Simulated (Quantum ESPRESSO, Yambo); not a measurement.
# Quasiparticle gap of SbSeBr (1T monolayer (Janus)) in Yambo, part 3 of 3

Aim: the G0W0 gap of SbSeBr (1T monolayer (Janus)) on PBE, step by step.

Quantum ESPRESSO 7.5 and Yambo 5.3.0; PBE and many-body steps on it, plane waves. Known limits of the many-body steps: not at the basis limit; no spin-orbit coupling.

So far. Step 3 (Bands along the symmetry lines): The gap is 1.209 eV, +0.015 eV from the run before at this level. Step 4 (Empty states on the mesh, 6×6×1 mesh, 93 bands): On this mesh the gap is 1.232 eV. The earlier step found 1.195 eV, so this mesh misses an edge.

## Step 6: Screening and self-energy, 6×6×1 mesh, 93 bands, screening to 74.8 eV

G0W0 replaces the xc potential by the self-energy, built once from these orbitals. Only a window of levels is corrected, while the sums run over the empty bands that the input names.

This step: G0W0 on PBE, plane waves, norm-conserving pseudopotentials.

Contents of gw1.in:

```
HF_and_locXC
gw0
dyson
ppa
em1d
rim_cut
rim_w
RandQpts= 3000000
RandGvec= 100 RL
CUTGeo= "slab z"
RandGvecW= 9 RL
EXXRLvcs= 104 Ry
VXCRLvcs= 416 Ry
Chimod= "HARTREE"
% BndsRnXp
 1 | 93 |
%
NGsBlkXp= 5.5 Ry
% LongDrXp
 1 | 1 | 0 |
%
% GbndRnge
 1 | 93 |
%
DysSolver= "n"
ExtendOut
PPAPntXp= 27.21138 eV
% QPkrange
 1 | 7 | 25 | 37 |
%
```

Run with:

```sh
> OMP_NUM_THREADS=1 mpirun -n 4 yambo -F gw1.in -J gw1 -C gw1 > gw1.log
```

The log of the run:

```text
 Yambo, version 5.3.0

 [02] CORE Variables Setup
 =========================

  [... cell, symmetries and grids as in the set-up ...]

  [02.05] Energies & Occupations
  ==============================

  [X] === General ===
  [X] Electronic Temperature                        :  0.000000  0.000000 [eV K]
  [X] Bosonic    Temperature                        :  0.000000  0.000000 [eV K]
  [X] Finite Temperature mode                       : no
  [X] El. density                                   :  0.29599E+24 [cm-3]
  [X] Fermi Level                                   : -0.349020 [eV]

  [X] === Gaps and Widths ===
  [X] Conduction Band Min                           :  1.231934 [eV]
  [X] Valence Band Max                              :  0.000000 [eV]
  [X] Filled Bands                                  :   32
  [X] Empty Bands                                   :   33   93
  [X] Direct Gap                                    :  1.652163 [eV]
  [X] Direct Gap localized at k                     :  1
  [X] Indirect Gap                                  :  1.231934 [eV]
  [X] Indirect Gap between kpts                     :  2  1
  [X] Last valence band width                       :  0.881130 [eV]
  [X] 1st conduction band width                     :  1.790645 [eV]

 [03] Transferred momenta grid and indexing
 ==========================================

 IBZ Q-points                                      :   7
 BZ  Q-points                                      :   36

 K/Q-points units:
 rlu = crystal or reduced units; cc = cartesian coordinates; iku = interal k-units

 Q [1]          [rlu]:  0.000000  0.000000  0.000000
 Q [2]          [rlu]: -0.41305E-17  0.16667       0.0000
 Q [3]          [rlu]: -0.82610E-17  0.33333       0.0000
 Q [4]          [rlu]:  0.12392E-16 -0.50000       0.0000
 Q [5]          [rlu]:  0.166667  0.166667  0.000000
 Q [6]          [rlu]:  0.166667  0.333333  0.000000
 Q [7]          [rlu]:  0.333333  0.333333  0.000000

 [04] Coloumb potential Random Integration (RIM)
 ===============================================

 Performing RIM of v_slab

  [04.01] RIM initialization
  ==========================

  * Diagonal components only detected *

  8 x (sBL volume)        :  0.037777 [a.u.]
  sBZ random points       :  3000000
  Points outside the sBZ  :  24001124
  RL volume               :  0.169997 [a.u.]
  Integrated volume       :  0.169989 [a.u.]

  [04.02] RIM integrals
  =====================

  Gamma point sphere radius             :  0.036827 [a.u.]
  Points outside the sphere             :  2398760
  [Int_sBZ(q=0) 1/q^2]*(Vol_sBZ)^(-1/3) =:  7.450302
                                 should be <:  7.795600

  Summary of Coulomb integrals for non-metallic bands |Q|[au] RIM/Bare

  Q [1] 0.100000E-4 0.955706 * Q [2] 0.156841 0.980153
  Q [5] 0.271656 1.019062 * Q [3] 0.313682 1.019988
  Q [6] 0.414962 1.016451 * Q [4] 0.470523 1.014250
  Q [7] 0.543313 1.010978
  Non-periodic chartesian directions : none
  Optical renormalization            :  28.34589 [au]
  Polarizability dimension           : length

 [05] Coloumb potential CutOffslab
 =================================

 Cut directionsZ
 Slab Cutoff:Z
 Symmetry test passed : yes

 [06] Dipoles
 ============

  [06.01] Setup: observables and procedures
  =========================================

  [WARNING] [x,Vnl] slows the Dipoles computation. To neglect it rename the ns.kb_pp file

 [07] Dynamic Dielectric Matrix (PPA)
 ====================================

 [WR./gw1//ndb.pp]---------------------------------------------------------------
  Brillouin Zone Q/K grids (IBZ/BZ)                :    7   36    7   36
  RL vectors                                       :  30451 [WF]
  Coulomb cutoff potential                         : slab z
  Electronic Temperature                           :  0.000000 [K]
  Bosonic    Temperature                           :  0.000000 [K]
  PPA    diel. fun.  energies                      : Perdew, Burke & Ernzerhof(X)+Perdew, Burke & Ernzerhof(C)
  wavefunctions                                    : Perdew, Burke & Ernzerhof(X)+Perdew, Burke & Ernzerhof(C)
  Global Gauge                                     : length
  X matrix size                                    :   353
  X band range                                     :    1   93
  X e/h energy range                               : -1.000000 -1.000000 [eV]
  X Time ordering                                  : R
  X Hxc Kernel                                     : HARTREE
  X Drude frequency                                :  0.000000  0.000000
  X poles                                          :  100.0000 [o/o]
  RL vectors in the sum                            :  30451
  [r,Vnl] included                                 : yes
  Field direction                                  :  0.707107E-5  0.707107E-5   0.00000
  BZ energy Double Grid                            : no
  BZ energy DbGd points                            : 0
  BZ Q point size factor                           : -1.000000
  X Optical Averaged directions                    : none

 [08] Local Exchange-Correlation + Non-Local Fock
 ================================================

 [VXC] Plane waves :  208859
 [EXS] Plane waves :  26265

 QP @ state[ 1 ] K range:   1   7
 QP @ state[ 1 ] b range:   25   37

 [xc] Functional : Perdew, Burke & Ernzerhof(X)+Perdew, Burke & Ernzerhof(C)
 [xc] LIBXC used to calculate xc functional
  PP Number of Atomic Species                      :  3
  NLCC RL compoments                               :  208859
  PP Number of Atomic Species                      :  3
  NLCC RL compoments                               :  208859

 [xc] E_xc :  -56.77599 [Ha]
      E_xc :  -113.5520 [Ry]

  Local XC kind (lXC) : Perdew, Burke & Ernzerhof(X)+Perdew, Burke & Ernzerhof(C)
  Non-Local XC kind (nlXC) : Hartree-Fock

  Corrections @ K [1] :  [eV]
 <25|nlXC|25> = -22.79015 -0.32335E-17 <25|lXC|25> = -15.14691  0.94408E-16
 <26|nlXC|26> = -19.31298 -0.19712E-16 <26|lXC|26> = -14.54044  0.37763E-15
 <27|nlXC|27> = -17.88775  0.28786E-17 <27|lXC|27> = -13.65383  0.000000
 <28|nlXC|28> = -18.42283 -0.71208E-17 <28|lXC|28> = -14.21080  0.94408E-16
 <29|nlXC|29> = -18.42283 -0.10664E-16 <29|lXC|29> = -14.21080 -0.94408E-16
 <30|nlXC|30> = -16.87424 -0.33172E-18 <30|lXC|30> = -14.08981  0.37763E-15
 <31|nlXC|31> = -16.87419  0.16159E-17 <31|lXC|31> = -14.08976  0.000000
 <32|nlXC|32> = -14.90803 -0.55214E-17 <32|lXC|32> = -13.16366 -0.18882E-15
 <33|nlXC|33> = -8.633379 -0.10174E-17 <33|lXC|33> = -11.69259  0.18882E-15
 <34|nlXC|34> = -9.199727 -0.24178E-17 <34|lXC|34> = -12.72007  0.11801E-16
[...]
Corrections @ K [2] :  [eV]
[...]
Corrections @ K [3] :  [eV]
[...]
Corrections @ K [4] :  [eV]
[...]
Corrections @ K [5] :  [eV]
[...]
Corrections @ K [6] :  [eV]
[...]
Corrections @ K [7] :  [eV]
[...]
<33|nlXC|33> = -9.077675  0.14294E-18 <33|lXC|33> = -12.56540  0.94408E-16
 <34|nlXC|34> = -9.096433  0.97961E-18 <34|lXC|34> = -12.98665 -0.94408E-16
 <35|nlXC|35> = -9.496583  0.71980E-18 <35|lXC|35> = -13.63640 -0.28323E-15
 <36|nlXC|36> = -3.556882  0.20805E-18 <36|lXC|36> = -7.475819  0.000000
 <37|nlXC|37> = -4.641711 -0.94509E-18 <37|lXC|37> = -9.038524 -0.14161E-15

  [08.01] Hartree-Fock occupations report
  =======================================

  [Hartree-Fock] === General ===
  [Hartree-Fock] Electronic Temperature             :  0.000000  0.000000 [eV K]
  [Hartree-Fock] Bosonic    Temperature             :  0.000000  0.000000 [eV K]
  [Hartree-Fock] Finite Temperature mode            : no
  [Hartree-Fock] El. density                        :  0.29599E+24 [cm-3]
  [Hartree-Fock] Fermi Level                        : -0.349020 [eV]

  [Hartree-Fock] === Gaps and Widths ===
  [Hartree-Fock] Conduction Band Min                :  4.291143 [eV]
  [Hartree-Fock] Valence Band Max                   : -2.065681 [eV]
  [Hartree-Fock] Filled Bands                       :   32
  [Hartree-Fock] Empty Bands                        :   33   93
  [Hartree-Fock] Direct Gap                         :  6.455740 [eV]
  [Hartree-Fock] Direct Gap localized at k          :  1
  [Hartree-Fock] Indirect Gap                       :  6.356825 [eV]
  [Hartree-Fock] Indirect Gap between kpts          :  2  1
  [Hartree-Fock] Last valence band width            :  1.446994 [eV]
  [Hartree-Fock] 1st conduction band width          :  2.219165 [eV]

 [09] Dyson equation: Newton solver
 ==================================

  [09.01] RIM-W interpolation
  ===========================

  [WARNING] RIM-W works only for 2D semiconductors with slab cutoff
  Found compatible q grid: 2D
  q_min[ 1 ]:  0.16667      0.17894E-11   0.0000     [rlu]
   0.166667  0.083333  0.000000 [iku]
  q_min[ 2 ]:  0.41305E-17  0.16667       0.0000     [rlu]
   0.41305E-17  0.16667       0.0000     [iku]
  G-vectors :   9
  G-vectors loaded:   61
  Number of interpolated frequencies:  2

  Evaluating coefficients q = 0
  Evaluating coefficients q = 0

  [09.02] RIM-W integrals
  =======================

  8 x (sBL volume)        :  0.037777 [a.u.]
  sBZ random points       :  3000000
  Points outside the sBZ  :  24001124
  RL volume               :  0.169997 [a.u.]
  Integrated volume       :  0.169989 [a.u.]

  [09.03] RIM integrals
  =====================

  Comparison between head Wc = W - v averages: < Wc > [au] RIM-W/RIM

   < -Wc [Q = 1] > 0.307282E-1 0.359528E-4 * < -Wc [Q = 2] > 0.005535 0.005383
   < -Wc [Q = 3] > 0.001084 0.001066 * < -Wc [Q = 4] > 0.375169E-3 0.371758E-3
   < -Wc [Q = 5] > 0.001560 0.001529 * < -Wc [Q = 6] > 0.522958E-3 0.517267E-3
   < -Wc [Q = 7] > 0.247075E-3 0.244968E-3

  Comparison between head Wc = W - v averages: < Wc > [au] RIM-W/RIM

   < -Wc [G = 1,G`=0] > 0.307282E-1 0.359528E-4 * < -Wc [G = 2,G`=0] >-0.001590 0.000000
   < -Wc [G = 3,G`=0] >-0.001590 0.000000 * < -Wc [G = 4,G`=0] >-0.298967E-4  0.00000
   < -Wc [G = 5,G`=0] >-0.299289E-4  0.00000 * < -Wc [G = 6,G`=0] > 0.133084E-3  0.00000
   < -Wc [G = 7,G`=0] > 0.133115E-3  0.00000 * < -Wc [G = 8,G`=0] >-0.146138E-4  0.00000
   < -Wc [G = 9,G`=0] >-0.146145E-4  0.00000

 [10] G0W0 (W PPA)
 =================

 [  GW  ] Bands range     :    1   93
 [GW/PPA] G damping       :  0.100000 [eV]

 QP @ state[ 1 ] K range:   1   7
 QP @ state[ 1 ] b range:   25   37

  Sc/G bands                                       :    1   93
  Sc/G damping                                     :  0.100000 ev
  Sc bands terminator                              : no
  Sx RL components                                 :  26265

  QP @ state[ 1 ] K range                          :   1   7
  QP @ state[ 1 ] b range                          :   25   37
  GF energies kind                                 : Perdew, Burke & Ernzerhof(X)+Perdew, Burke & Ernzerhof(C)
  GF WF`s kind                                     : Perdew, Burke & Ernzerhof(X)+Perdew, Burke & Ernzerhof(C)
  Xs energies kind                                 : Perdew, Burke & Ernzerhof(X)+Perdew, Burke & Ernzerhof(C)
  Xs WF`s kind                                     : Perdew, Burke & Ernzerhof(X)+Perdew, Burke & Ernzerhof(C)

 [14] Game Over & Game summary
```

This step gave:

```yaml
g0w0_gap_on_the_mesh: 2.301 eV
starting_gap_on_the_mesh: 1.232 eV
k_of_the_valence_top: 0, 0.1667, 0
k_of_the_conduction_bottom: 0, 0, 0
least_direct_g0w0_gap_on_the_computed_points: 2.624 eV
z_at_the_valence_top: 0.7529
z_at_the_conduction_bottom: 0.7675
```

The gap on the mesh goes from 1.23 eV to 2.30 eV, a correction of +1.07 eV. The start differs from the 1.19 eV found before because the two sample other k points.

Limits: finite bands, cutoff and mesh; no spin-orbit coupling. v1 is the top filled band, c1 the lowest empty one. The levels before and after the correction (eV, zero at the valence-band top of each column):

```csv
,conduction bottom,valence top
Kohn-Sham,1.23,0.00
G0W0,2.30,0.00
```

|  | level | energy (eV) |
| --- | --- | --- |
| Kohn-Sham | Γ v3-v2 | -1.125 |
| Kohn-Sham | Γ v1 | -0.420 |
| Kohn-Sham | Γ c1 | 1.232 |
| Kohn-Sham | Γ c2-c3 | 2.399 |
| Kohn-Sham | (0 0.167 0) v3 | -1.615 |
| Kohn-Sham | (0 0.167 0) v2 | -1.136 |
| Kohn-Sham | (0 0.167 0) v1 | 0.000 |
| Kohn-Sham | (0 0.167 0) c1 | 1.860 |
| Kohn-Sham | (0 0.167 0) c2 | 2.722 |
| Kohn-Sham | (0 0.167 0) c3 | 2.777 |
| G0W0 | Γ v3-v2 | -1.195 |
| G0W0 | Γ v1 | -0.322 |
| G0W0 | Γ c1 | 2.301 |
| G0W0 | Γ c2-c3 | 3.753 |
| G0W0 | (0 0.167 0) v3 | -1.962 |
| G0W0 | (0 0.167 0) v2 | -1.468 |
| G0W0 | (0 0.167 0) v1 | 0.000 |
| G0W0 | (0 0.167 0) c1 | 3.033 |
| G0W0 | (0 0.167 0) c2 | 4.035 |
| G0W0 | (0 0.167 0) c3 | 4.177 |

## Step 7: Where the time went

Times are wall times on the hardware named with each run, good to a factor of about two.

```csv
step,time,memory (GiB)
ground state,60 s,1.1
bands along the symmetry lines,31 s,0.83
empty states on the mesh,45 s,1.3
```

## Step 8: Summary of results

* PBE gap: 1.19 eV, indirect
* G0W0 gap on the mesh: 2.30 eV
* G0W0 gap over the zone (rigid shift): 2.26 eV
* GW settings: 6×6×1 mesh, 93 bands, screening to 74.8 eV, Godby-Needs plasmon pole
* known limits: not at the basis limit; no spin-orbit coupling

What this shows: G0W0 moves the gap on the mesh from 1.23 eV to 2.30 eV (+1.07 eV), with Z of 0.75 and 0.77 at the edges. The mesh misses the band edges by 0.04 eV in all; a rigid shift gives 2.26 eV for the zone. The dearest step here is «screening and self-energy». Bands and cutoff are finite, so the gap is not at the basis limit. The miss can reach some tenths of an eV and take either sign; the mesh is an error of its own. The many-body steps are scalar-relativistic: spin-orbit coupling is not in them.

[Paths, hosts, dates, memory and timing lines, banners, echoed tables and standing remarks are left out of the program output.]

[Logs are printed without paths, hosts, clocks, repeated set-up lines and the standing remarks that a program may print on its own settings, such as how far it seeks lower states.]

[Runs of the session that timed out or met a known fault of the program may be left out.]

[Hosts, paths, dates, database ids (printed as entryN), source tags and the programs' standing remarks are cut or masked in the printed files.]
